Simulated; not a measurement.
# Charge state −1 of Ge_Ga in GaN (F-43m), part 2 of 2

Aim: the structure, spin and electronic states of Ge_Ga in GaN (F-43m) with charge −1. The model is a cell of 54 host atoms with 1 Ga taken out and 1 Ge put in.

Plane-wave PAW DFT, r2SCAN; relaxation and single points of a defect supercell at fixed charge in a uniform background.

So far: Starting point; Relaxation, r2SCAN.

### 3. Single point

Level of this step: plane-wave PAW DFT, r2SCAN; single point of a charged defect supercell on the structure relaxed with r2SCAN; PAW set soft_1.

This run also reports how far each state near the gap is spread, and the spin density at the nuclei.

The input, qm1_M2.point/input.yaml:

```yaml
crystal:
  checkpoint: "../qm1_M2.relax.run"
  host: checkpoint
total_charge: -1
basis:
  ecutwfc: 500
  xc_grid: 2
hamiltonian:
  xc: r2scan
  pseudopotentials: { kind: paw, paw: { folder: soft_1 } }
kpoints:
  mp_grid: { grid: [2, 2, 2], shift: [0.5, 0.5, 0.5] }
magnetization:
  spin_polarized: true
  initial_magnetization: 2
  spin_locking: { lock_magnetization: hard }
scf:
  occupations: { method: fixed }
  max_iter: 100
output:
  forces: true
  eigenvalues: true
  charged_corrections:
    epsilon: 6.0
    static_epsilon: 10.56
    defect_position: [0.333333, 0.666667, 0.666667]
  eigenstates: { localisation: true }
  populations: true
  efg: {}
  band_densities: [{ bands: [v1, v1] }, { bands: [c1, c1] }]
  write_density: true
  write_potential: true
  volumetric_format: npy
checkpoint:
  read: "../qm1_M2.relax.run"
  write: "../qm1_M2.point.run"
  compress: false
  write_wavefunctions: false
  write_every: 100000
```

Run with:

```
$ dft run input.yaml --threads 4 --pin off --max-ram 15073MiB --backend cpu --events-out ev --progress --plain --runs-dir out
```

Numbers of over 12 decimals in the logs are rounded to 6 here.

Output:

```text
[...]
crystal.checkpoint: the structure is that of <dir>, a `relax` run, at its step 7: its result, under r2scan at a charge of -1 e; 54 atoms read, 0 with a starting moment; crystal.structure_sha256 for this input is
[...]
Crystal: 54 atoms, lattice volume = 614.353 Å³
Basis set: ecut = 500 eV, 15593 PW (Γ), exchange–correlation on 144×144×144 points (8 copies of the dense FFT grid, shifted against one another)
Bands: 299, of which v1, the nominal top of the filled ones, is band 244 counted from 1 (243 counted from 0)
Symmetry: 1 space group operations
[...]
k-points: 4 of 8 (time reversal used)
[...]
Stability of the state it starts from, as read at its close in the collinear treatment: not read, because the mixer in use, unlike msr1, does not test its closes by its own steps (another_mixer); its run was given moments
Starting moments: Σ|m| = 2 μB on 54 of 54 sites; this step starts from the density that it was given
[...]
SCF iter   1: F=—  HF=-113258.616042 eV  |F-HF|=—  |Δ(HF+E_count)|=         —  Δρ=5.66e-7 (↑5.66e-7 ↓5.61e-7)  dr2=5.28e-9  dr2_τ=2.91e-11  dr2_m=1.63e-11  M=2.000 μB ∫|m|=2.095 μB  β_m=1.20  ethr=4.45e-12  ⟨swp⟩=3.1  Hψ=5887  notcnv=0
[...]
SCF iter   2: F=-113258.616042 eV  HF=-113258.616042 eV  |F-HF|=5.91e-9  |Δ(HF+E_count)|=   5.97e-9  Δρ=4.59e-7 (↑4.59e-7 ↓4.49e-7)  dr2=3.39e-9  dr2_τ=1.69e-11  dr2_m=1.75e-12  M=2.000 μB ∫|m|=2.095 μB  ethr=1.08e-12  ⟨swp⟩=5.4  Hψ=10194  notcnv=0
SCF 1 converged in 2 iterations: F = -113258.616042 eV  dr2 = 3.39e-9
[...]
this state was not tested for a lower state beside it, because the mixer in use, unlike msr1, does not test its closes by its own steps (another_mixer; see scf.mixing.algorithm and scf.lower_state_search)
SCF converged after 2 iterations
Magnetization: 2.0000 μB (245.0000 up, 243.0000 down)
Absolute magnetization: 2.0629 μB (∫|ρ↑−ρ↓|, with the PAW one-centre terms)
[...]
Per-site moments (μB) at R_I (Å): [(0.00302577, 0.802976), (0.017161, 0.801702), (0.003447, 0.800295), [... 51 left out ...]
Free energy (F): -113258.616042 eV
[...]
Internal energy: -113258.616042 eV  (E = F + TS)
E sigma→0 (E₀):  -113258.616042 eV
Fermi energy:    12.779788 (↑ 13.299684, ↓ 9.412568) eV
[...]
--- Forces (eV/Å), atoms counted from 1 ---
  atom   1  Ga    -0.00052752    -0.00064232     0.00179695
  atom   2  N     -0.00009535    -0.00166357    -0.00105907
  [... 14 atoms left out ...]
  atom  17  Ga     0.00401134     0.00103866     0.00025212
  atom  18  N     -0.00587574     0.00123520     0.00286467
  [... 4 atoms left out ...]
  atom  23  Ga     0.00112815    -0.00083505     0.00176394
  [... 6 atoms left out ...]
  atom  30  N      0.00252627    -0.00246506     0.00710676
  atom  31  Ga     0.00148290     0.00213478    -0.00100545
  [... 1 atom left out ...]
  atom  33  Ga    -0.00113415     0.00034681     0.00273831
  atom  34  N      0.00501760     0.00310327    -0.00225161
  atom  35  Ge     0.00500783    -0.00199193    -0.00541392
  atom  36  N     -0.01546554    -0.00189021    -0.00245188
  [... 16 atoms left out ...]
  atom  53  Ga     0.00441476     0.00081164     0.00093175
  [... 1 atom left out ...]
  max |Σ_I F_I| component: 1.72e-3 eV/Å
--- PAW observables at the nuclei: V_zz in 10²¹ V/m², potentials from the cell's mean, atoms counted from 1 ---
  [... 32 lines on atoms farther from the defect left out ...]
  atom  17  Ga V_zz =    +1.459540   η = 0.8775   by run symmetry: allowed
            electrostatic potential = -4135.230920 V   contact ρ = 191345.849277 e/Å³   contact ρ_s (e/Å³): all electrons +0.737282, valence +0.718247
  atom  18  N  V_zz =    +1.592431   η = 0.1384   by run symmetry: allowed
[...]
atom  23  Ga V_zz =    +1.685363   η = 0.5007   by run symmetry: allowed
[...]
atom  30  N  V_zz =    +1.592947   η = 0.1378   by run symmetry: allowed
[...]
atom  31  Ga V_zz =    +1.680548   η = 0.5020   by run symmetry: allowed
[...]
atom  33  Ga V_zz =    +1.460789   η = 0.8744   by run symmetry: allowed
[...]
atom  34  N  V_zz =    +1.592669   η = 0.1393   by run symmetry: allowed
[...]
atom  35  Ge V_zz =    -2.076409   η = 0.0106   by run symmetry: allowed
[...]
atom  36  N  V_zz =    +2.348014   η = 0.0006   by run symmetry: allowed
[...]
atom  53  Ga V_zz =    +1.690818   η = 0.5138   by run symmetry: allowed
[...]
--- Charged-cell corrections in eV (Makov–Payne, q = -1.000 e, ε = 6.000 of the electrons, 10.560 with the ions) ---
[...]
E_corr1          = +0.407697  (monopole, q²α_M/2εL)
  F Makov-Payne    = n/a  (the rows are of the electrons' constant alone; dft place-levels tells what screens the charge)
[...]
--- Band table (eV; the first three rows and the last of 8) ---
[...]
[... further k-points left out ...]
--- Löwdin populations: 54 sites ---
  site symbol       q [e]    m [muB]
     0     Ga     12.1864     0.0166
     1      N      5.8184     0.0213
  [... 14 atoms left out ...]
    16     Ga     12.2104     0.0460
    17      N      5.7915     0.1157
  [... 4 atoms left out ...]
    22     Ga     12.2029     0.0279
  [... 6 atoms left out ...]
    29      N      5.7915     0.1157
    30     Ga     12.2029     0.0279
  [... 1 atom left out ...]
    32     Ga     12.2104     0.0460
    33      N      5.7915     0.1158
    34     Ge     13.0234     0.2339
    35      N      5.7903     0.0341
  [... 16 atoms left out ...]
    52     Ga     12.2030     0.0279
  [... 1 atom left out ...]
  spilling = 0.001878 (of n_electrons = 488.000000)
--- Band densities, each state counted as filled ---
  window                                       electrons  max residual (eV)  cut levels
  bands: [v1, v1]                    1.000000 + 1.000000             1.0e-5           0
  bands: [c1, c1]                    1.000000 + 1.000000             1.7e-5           0
```

Wall time 2 min (4 threads of Arm Neoverse V1, shared host); peak memory 4.8 GiB; 7.7 min of CPU time.

From eigenstates.tsv, first k-point; energies on the run's zero. The participation number counts the atoms that a state is spread over, of 54; bands count from 0.

| spin | band | energy (eV) | occupation | participation | largest share on | share |
| --- | --- | --- | --- | --- | --- | --- |
| down | 237 | 8.695 | 1.00 | 29.4 | N10 | 0.08 |
| down | 238 | 8.713 | 1.00 | 31.7 | N6 | 0.05 |
| down | 239 | 8.950 | 1.00 | 35.9 | N46 | 0.04 |
| down | 240 | 8.950 | 1.00 | 35.9 | N54 | 0.04 |
| down | 241 | 9.412 | 1.00 | 34.3 | N40 | 0.04 |
| down | 242 | 9.413 | 1.00 | 34.3 | N2 | 0.04 |
| down | 243 | 12.260 | 0.00 | 51.4 | Ge35 | 0.03 |
| down | 244 | 13.696 | 0.00 | 20.8 | Ge35 | 0.16 |
| down | 245 | 14.055 | 0.00 | 49.8 | Ge35 | 0.04 |
| down | 246 | 14.113 | 0.00 | 50.1 | Ge35 | 0.03 |
| down | 247 | 14.114 | 0.00 | 50.1 | Ge35 | 0.03 |
| up | 239 | 8.899 | 1.00 | 35.6 | N46 | 0.04 |
| up | 240 | 8.899 | 1.00 | 35.6 | N20 | 0.04 |
| up | 241 | 9.360 | 1.00 | 33.7 | N44 | 0.04 |
| up | 242 | 9.360 | 1.00 | 33.7 | N2 | 0.04 |
| up | 243 | 11.972 | 1.00 | 34.4 | Ge35 | 0.09 |
| up | 244 | 12.931 | 1.00 | 21.4 | Ge35 | 0.16 |
| up | 245 | 13.925 | 0.00 | 43.7 | Ge35 | 0.07 |
| up | 246 | 14.006 | 0.00 | 49.5 | Ge35 | 0.04 |
| up | 247 | 14.006 | 0.00 | 49.5 | Ge35 | 0.04 |
| up | 248 | 14.160 | 0.00 | 47.9 | N36 | 0.04 |
| up | 249 | 14.453 | 0.00 | 46.6 | Ge35 | 0.05 |

Under r2SCAN at the first k-point of a 2×2×2 shifted mesh, the highest filled state is spin up, spread over 21 of 54 atoms, and the lowest empty one, 0.67 eV below it, is spin down, spread over 51 of 54 atoms.

Löwdin populations of the atoms near the centre, and their excess over far atoms of the same element, which can also hold differences between inequivalent host sites (the log counts sites from 0):

| atom | distance from the centre (Å) | electrons | excess |
| --- | --- | --- | --- |
| Ge35 | 0.19 | 13.023 | - |
| N36 | 1.79 | 5.790 | -0.027 |
| N18 | 1.99 | 5.791 | -0.026 |
| N34 | 1.99 | 5.791 | -0.026 |
| N30 | 1.99 | 5.791 | -0.026 |
| Ga23 | 3.15 | 12.203 | 0.013 |
| Ga31 | 3.15 | 12.203 | 0.013 |
| Ga53 | 3.15 | 12.203 | 0.013 |

The largest moments in the atoms' spheres: N34 0.09, N18 0.09, N30 0.09, Ge35 0.06, N16 0.03, N28 0.03 μB.

Isotropic hyperfine couplings from the contact spin densities (Fermi contact term with core polarisation, no dipolar part), the largest:

| atom | isotope | distance from the centre (Å) | contact spin density (e/Å³) | A (MHz) |
| --- | --- | --- | --- | --- |
| Ge35 | 73Ge | 0.19 | 12.7 | -147.6 |
| Ga53 | 69Ga | 3.15 | 1.13 | 90.0 |
| Ga31 | 69Ga | 3.15 | 1.13 | 90.0 |
| Ga23 | 69Ga | 3.15 | 1.13 | 89.9 |
| Ga25 | 69Ga | 3.21 | 0.988 | 78.8 |
| Ga51 | 69Ga | 3.21 | 0.988 | 78.8 |
| Ga13 | 69Ga | 3.21 | 0.988 | 78.8 |
| Ga21 | 69Ga | 3.21 | 0.988 | 78.7 |
| Ga47 | 69Ga | 3.21 | 0.988 | 78.7 |
| Ga5 | 69Ga | 3.21 | 0.987 | 78.7 |

Spin density in the ac plane at fractional y = 0.667, through the centre, with atoms of Ga and Ge within 0.45 Å of it.

Values in units of 1e-2 e/Å³, 13 rows by 16 columns, each cell a mean:
```
 0.1  0.2  0.2  0.2  0.3 -0.1  0.3  0.5  0.4  0.4  0.1  0.0  0.3  0.3  0.3  0.3
 0.0  0.0  0.1  0.2  0.2  0.1  0.1  0.3  0.5  0.5  0.2  0.0  0.1  0.2  0.3  0.2
 0.1  1.8  1.6  0.0  0.4  0.1  0.4  0.5  0.1  0.6  0.3  0.1  0.5  0.1  0.3  0.3
 0.0  0.1  0.4  0.2  1.1  0.3  0.2  0.4  0.1  0.3  0.0  0.1  0.2  0.1  0.2  0.3
 0.2  0.4  1.7  5.9  5.9 -3.2  0.8  0.3  0.1  0.2 -0.4 -0.1  0.1  0.1  0.2  0.3
 0.1  0.2  1.8  5.7  9.8  4.9  0.5  0.1  0.3  0.3  0.2  0.0  0.1  0.2  0.2  0.2
 0.1  0.4  0.2  1.5  3.2  1.1  0.3  1.4  0.2  0.2  0.1  0.1  0.2  0.1  0.2  0.2
 0.1  0.2  0.5  0.0  0.5  0.2  0.2  1.9  0.2  0.1  0.2  0.1  0.2  0.1  0.1  0.2
-0.3  0.1  0.1  0.1  0.1  0.2  0.1  0.1  0.0  0.2 -0.2 -0.1  0.2  0.2  0.2  0.0
 0.1  0.2  0.2  0.2  0.2  0.3  0.3  0.3  0.3  0.4  0.3  0.1  0.3  0.4  0.5  0.4
 0.1  0.1  0.1  0.2  0.2  0.0  0.1  0.1  0.2  0.3  0.2  0.1  0.2  0.2  0.4  0.4
 0.1  0.2  0.3  0.1  0.2  0.1  0.2  0.5  0.1  0.2  0.2  0.1  0.4  0.2  0.2  0.3
-0.1  0.1  0.1  0.0  0.0 -0.4  0.1  0.1  0.0  0.1 -0.3  0.0  0.1  0.2  0.1  0.0
```
Columns run along a (9.5 Å), rows up along c (9.5 Å). Atoms in or near the plane, at fractional coordinates: Ga at (0.00, 0.00), Ga at (0.00, 0.33), Ga at (0.00, 0.67), Ga at (0.33, 0.00), Ga at (0.33, 0.34), Ge at (0.33, 0.66), Ga at (0.67, 0.00), Ga at (0.67, 0.33), Ga at (0.66, 0.67).

Valence density in the ac plane at fractional y = 0.667, through the centre, with atoms of Ga and Ge within 0.45 Å of it. It is the smooth field of the valence electrons, not physical close to the nuclei.

Ten steps, logarithmic in the rise over the least value, from '0' (0 e/Å³) to '9' (36 e/Å³), each cell a mean:
```
873100026973100026973100025
332100002442100001342100001
111100000111100000111100000
112110000122100000122110000
122211000123210000122221000
112221111123321122112321112
521122245322222246522221246
962111269841111159962111148
973100148962100026973100026
342100013542000001342100001
111100001121100000111100000
112110000112110000112110000
122211000112211000122221000
112221122112221112112321122
521221247521221246522221246
962111159962111148962111149
873100026873100026974100026
342100001332100001342100001
111100000111100000111100000
122110000122110000122110000
122221000122221000122221000
112321112112321122112321122
522221246522221246522221257
962111159962111159962111159
```
Columns run along a (9.5 Å), rows up along c (9.5 Å). Atoms in or near the plane, at fractional coordinates: Ga at (0.00, 0.00), Ga at (0.00, 0.33), Ga at (0.00, 0.67), Ga at (0.33, 0.00), Ga at (0.33, 0.34), Ge at (0.33, 0.66), Ga at (0.67, 0.00), Ga at (0.67, 0.33), Ga at (0.66, 0.67).

Electrostatic potential energy in the ac plane at fractional y = 0.667, through the centre, with atoms of Ga and Ge within 0.45 Å of it. With pseudopotentials it is smooth inside the atoms' cores, unlike the true potential.

Ten even steps from '0' (-7 eV) to '9' (51 eV), each cell a mean:
```
972133216982133216982133215
231123321341123321331123321
211233332111223332111233332
322233333322233333322233333
221122222310122222321123222
122122100220012111121012111
512221000012122147412222147
961232000001232149951232149
983122100000233226972133215
342123210000133321331123321
111233322001233332111233332
322233333222233333322233333
221122222221122222221122222
121022111122112111121012111
522222147522222136522222147
961232149961232139962232149
982133215972133215983123215
331123321331123321342123321
211233332211233332111223332
322233333322233333322233333
221122222321122222321122222
121012111121012111121012111
522222147412222147512222148
961232149951232149951232149
```
Columns run along a (9.5 Å; values clipped at the 3rd and 97th percentile), rows up along c (9.5 Å). Atoms in or near the plane, at fractional coordinates: Ga at (0.00, 0.00), Ga at (0.00, 0.33), Ga at (0.00, 0.67), Ga at (0.33, 0.00), Ga at (0.33, 0.34), Ge at (0.33, 0.66), Ga at (0.67, 0.00), Ga at (0.67, 0.33), Ga at (0.66, 0.67).

### 4. Outcome

| Quantity | Value |
| --- | --- |
| charge | −1 |
| total moment | 2.00 μB, locked in the input |
| energy over the lowest state of this charge, uncorrected | 0.50 eV |
| energy gained in the first finished relaxation of this state as set up | 1.31 eV, from the randomly displaced start |
| largest displacement from the ideal sites | 0.19 Å |
| neighbours of Ge35 | N 1.94, N 1.94, N 1.94, N 1.98, Ga 3.01, Ga 3.01, Ga 3.01 Å |
| move of Ge35 off its site | 0.19 Å |
| highest filled state at the first k-point | spin up, spread over 21 of 54 atoms |
| lowest empty state at the first k-point | 0.67 eV below it, spin down, spread over 51 of 54 atoms |
| largest contact hyperfine coupling | -148 MHz (73Ge, Ge35) |

What this shows: At charge −1 the cell relaxes by 1.31 eV from its start (a figure that depends in part on that start) in its first finished relaxation; after the last one (r2SCAN) atoms stand up to 0.19 Å from the ideal sites; at the first k-point the highest filled state is spread over 21 of 54 atoms and the lowest empty one lies 0.67 eV below it. Another run of this charge, with another spin or start, lies 0.50 eV lower under r2SCAN at a 2×2×2 shifted mesh, so this is not the ground state. The energy fell by 1.308 eV from the randomly displaced start; against the sites as typed, Ge35 ends farthest off, by 0.19 Å, once the mean shift is taken out. Keep in mind: r2SCAN makes the gap too small and tends to spread out bound carriers.

[Logs are printed without paths, hosts, clocks, repeated set-up lines and the standing remarks that a program may print on its own settings, such as how far it seeks lower states.]

[Hosts, paths, dates, database ids (printed as entryN), source tags and the programs' standing remarks are cut or masked in the printed files.]

[A defect's name tells the site on which it was built; relaxed atoms can leave that site.]

[For some hosts the program warned that the k-mesh of the response run may be too coarse for force constants and the static dielectric constant; such warnings are not shown here.]
